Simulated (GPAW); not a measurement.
# Screening of a field by 1T-FeI2 monolayer, part 2 of 2

Aim: the dipole that a field along the normal induces in 1T-FeI2 monolayer.

GPAW 26.7.0; GPAW, PAW setups; layer in a repeated cell with vacuum, relaxation of atoms and in-plane cell (the session's first sound run).

So far. Step 5 (In a field): The dipole is now -0.0419 e Å, against -4.3e-4 in the run without a field. Step 8 (Field on): The dipole is now 0.0419 e Å, against -4.3e-4 in the run without a field.

### Step 9. In a field

Level of this step: GPAW, PAW setups; slab in vacuum (GPAW).

Contents of run.py:

```python
import json
import numpy as np
from ase import Atoms
from gpaw import GPAW, PW
from gpaw.external import ConstantElectricField

slab = Atoms(
    ['I', 'Fe', 'I'],
    positions=[
        [2.01620, 1.16406, 7.00000],
        [0.00000, -0.00000, 8.61378],
        [-0.00000, 2.32810, 10.22756]],
    cell=[[4.03239, -0.0, 0.0], [-2.0162, 3.49215, 0.0], [0.0, 0.0, 17.2276]],
    pbc=[True, True, False],
    magmoms=[0.0, 4.0, 0.0])

slab.calc = GPAW(mode=PW(400), xc='PBE', kpts={'size': (9, 9, 1), 'gamma': True},
                 occupations={'name': 'fermi-dirac', 'width': 0.05}, nbands='160%',
                 convergence={'density': 1e-05}, maxiter=200,
                 poissonsolver={'dipolelayer': 'xy'},
                 external=ConstantElectricField(0.2, [0, 0, 1]),
                 symmetry={'tolerance': 1e-3}, txt='slab.txt')
result = {}
energy = slab.get_potential_energy()
fermi = slab.calc.get_fermi_level()
v = slab.calc.get_electrostatic_potential().mean((0, 1)) - fermi
n = slab.calc.get_pseudo_density().mean((0, 1))
L = slab.cell[2, 2]
z = np.arange(len(v)) * L / len(v)
low, high = slab.positions[:, 2].min(), slab.positions[:, 2].max()
below, above = np.interp([low - 4.8, high + 4.8], z, v)
slopes = [np.interp(x, z, np.gradient(v, z)) for x in (low - 4.8, high + 4.8)]
eps = np.array([[slab.calc.get_eigenvalues(k, s) for k in range(len(slab.calc.get_ibz_k_points()))]
                for s in range(slab.calc.get_number_of_spins())]) - fermi
top, bottom = eps[eps < 0].max(), eps[eps > 0].min()
dipole = slab.get_dipole_moment()[2]
print(f'energy {energy:.4f} eV, Fermi level {fermi:.4f} eV, dipole {dipole:.5f} e A')
print(f'potential 4.8 A off the faces, from the Fermi level: lower {below:.4f} eV, upper {above:.4f} eV')
print(f'slope of the potential there: lower {slopes[0]:.5f}, upper {slopes[1]:.5f} eV/A')
print(f'nearest levels on the mesh: {top:.4f} and {bottom:.4f} eV')
print('magnetic moment', round(slab.get_magnetic_moment(), 3))
result.update(energy=energy, fermi=fermi, dipole=dipole, below=below, above=above, slopes=slopes, edges=[top, bottom],
              z=z.tolist(), v=v.tolist(), n=n.tolist(), positions=slab.positions.tolist(),
              forces=slab.get_forces(apply_constraint=False).tolist(), moments=slab.get_magnetic_moments().tolist())
json.dump(result, open('result.json', 'w'))
```

Launch:

```console
> OMP_NUM_THREADS=1 OPENBLAS_NUM_THREADS=1 python run.py
```

The program printed:

```text
energy -12.1924 eV, Fermi level -1.2228 eV, dipole 0.08382 e A
potential 4.8 A off the faces, from the Fermi level: lower 5.4808 eV, upper 4.4037 eV
slope of the potential there: lower -0.00025, upper 0.00014 eV/A
nearest levels on the mesh: -0.0078 and 0.0214 eV
magnetic moment 4.0
```

Wall time 2.7 min (1 thread of Arm Neoverse V1, shared host); peak memory 0.36 GiB.

The electrostatic potential energy of an electron (without an applied field's), less the Fermi level, planar mean by z:

z (Å), electrostatic potential energy of an electron (without an applied field's), less the Fermi level, planar mean (eV) and a bar from the least value:
```
      0.0        4.9 #############################
      0.5        5.5 ##############################
      1.0        5.5 ##############################
      1.5        5.5 ##############################
      2.0        5.5 ##############################
      2.5        5.5 ##############################
      3.0        5.5 ##############################
      3.5        5.5 ##############################
      4.0        5.5 ##############################
      4.5        5.4 ##############################
      5.0        5.3 ##############################
      5.5        4.8 #############################
      6.0        2.5 ##########################
      6.5       -5.6 ##############
      7.0      -15.5 
      7.5       -7.1 ############
      8.0       -2.8 ##################
      8.5       -7.4 ############
      9.0       -4.7 ###############
      9.5       -3.9 #################
     10.0      -13.6 ###
     10.5      -12.1 #####
     11.0       -1.0 #####################
     11.5        3.1 ###########################
     12.0        4.1 ############################
     12.5        4.3 ############################
     13.0        4.4 ############################
     13.5        4.4 ############################
     14.0        4.4 ############################
     14.5        4.4 ############################
     15.0        4.4 ############################
     15.5        4.4 ############################
     16.0        4.4 ############################
     16.5        4.4 ############################
     17.0        4.6 #############################
```

The dipole is now 0.0838 e Å, against -4.3e-4 in the run without a field.

### Step 10. In a field

Edit run.py of step 9 so:

```diff
@@ -20,3 +20,3 @@
                  poissonsolver={'dipolelayer': 'xy'},
-                 external=ConstantElectricField(0.2, [0, 0, 1]),
+                 external=ConstantElectricField(0.3, [0, 0, 1]),
                  symmetry={'tolerance': 1e-3}, txt='slab.txt')
```

The program printed:

```text
energy -12.2028 eV, Fermi level -1.2248 eV, dipole 0.12578 e A
potential 4.8 A off the faces, from the Fermi level: lower 5.7537 eV, upper 4.1375 eV
slope of the potential there: lower -0.00029, upper 0.00013 eV/A
nearest levels on the mesh: -0.0078 and 0.0214 eV
magnetic moment 4.0
```

Wall time 2.7 min (1 thread); peak memory 0.36 GiB.

Electrostatic potential energy of an electron (without an applied field's), less the Fermi level, planar mean against z:

z (Å), electrostatic potential energy of an electron (without an applied field's), less the Fermi level, planar mean (eV) and a bar from the least value:
```
        0        4.9 #############################
        1        5.8 ##############################
        2        5.8 ##############################
        3        5.8 ##############################
        4        5.7 ##############################
        5        5.6 ##############################
        6        2.7 ##########################
        7      -15.3 
        8       -2.7 ##################
        9       -4.7 ###############
       10      -13.7 ##
       11       -1.2 ####################
       12        3.9 ###########################
       13        4.1 ############################
       14        4.1 ############################
       15        4.1 ############################
       16        4.1 ############################
       17        4.4 ############################
```

The dipole is now 0.126 e Å, against -4.3e-4 in the run without a field.

### Step 11. The series

The members are put on one axis.

This step: induced dipole against applied field (GPAW 26.7.0).

Table of dipole along the normal by field:

| field (V/Å) | dipole along the normal (e·Å) |
| --- | --- |
| -0.200 | -0.0838 |
| -0.100 | -0.0419 |
| -0.050 | -0.0210 |
| 0.000 | -4.3e-4 |
| 0.050 | 0.0210 |
| 0.100 | 0.0419 |
| 0.200 | 0.0838 |
| 0.300 | 0.126 |

### Step 12. Outcome

```
work function, upper and lower face            : 4.942 and 4.936 eV
dipole along the normal                        : -4.3e-4 e Å
induced dipole per field                       : 0.419 e Å per V/Å
out-of-plane polarisability per area, α/(ε0 A) : 5.39 Å
```

**Reading.** The field induces 0.419 e Å per V/Å, a polarisable thickness α/(ε0 A) of 5.39 Å beside 3.23 Å between the outermost nuclei. A perfect conductor would give the distance between its two image planes; a dielectric of thickness t gives t(1 - 1/ε). The induced dipole is linear in the field over this range. The starting lattice was a guess from atomic radii; the relaxation moved it by 9 %. The small printed dipole stands for a step of 5.5 meV from the lower to the upper face, and the probes find 6.3 meV; values this small are near the numerical noise of both. One magnetic start was tried; another order may lie lower. The layer's cell and atoms come from the relaxation; spin-orbit coupling and temperature are left out.

[Logs are printed without paths, hosts, clocks, repeated set-up lines and the standing remarks that a program may print on its own settings, such as how far it seeks lower states.]

[Hosts, paths, dates, database ids (printed as entryN), source tags and the programs' standing remarks are cut or masked in the printed files.]
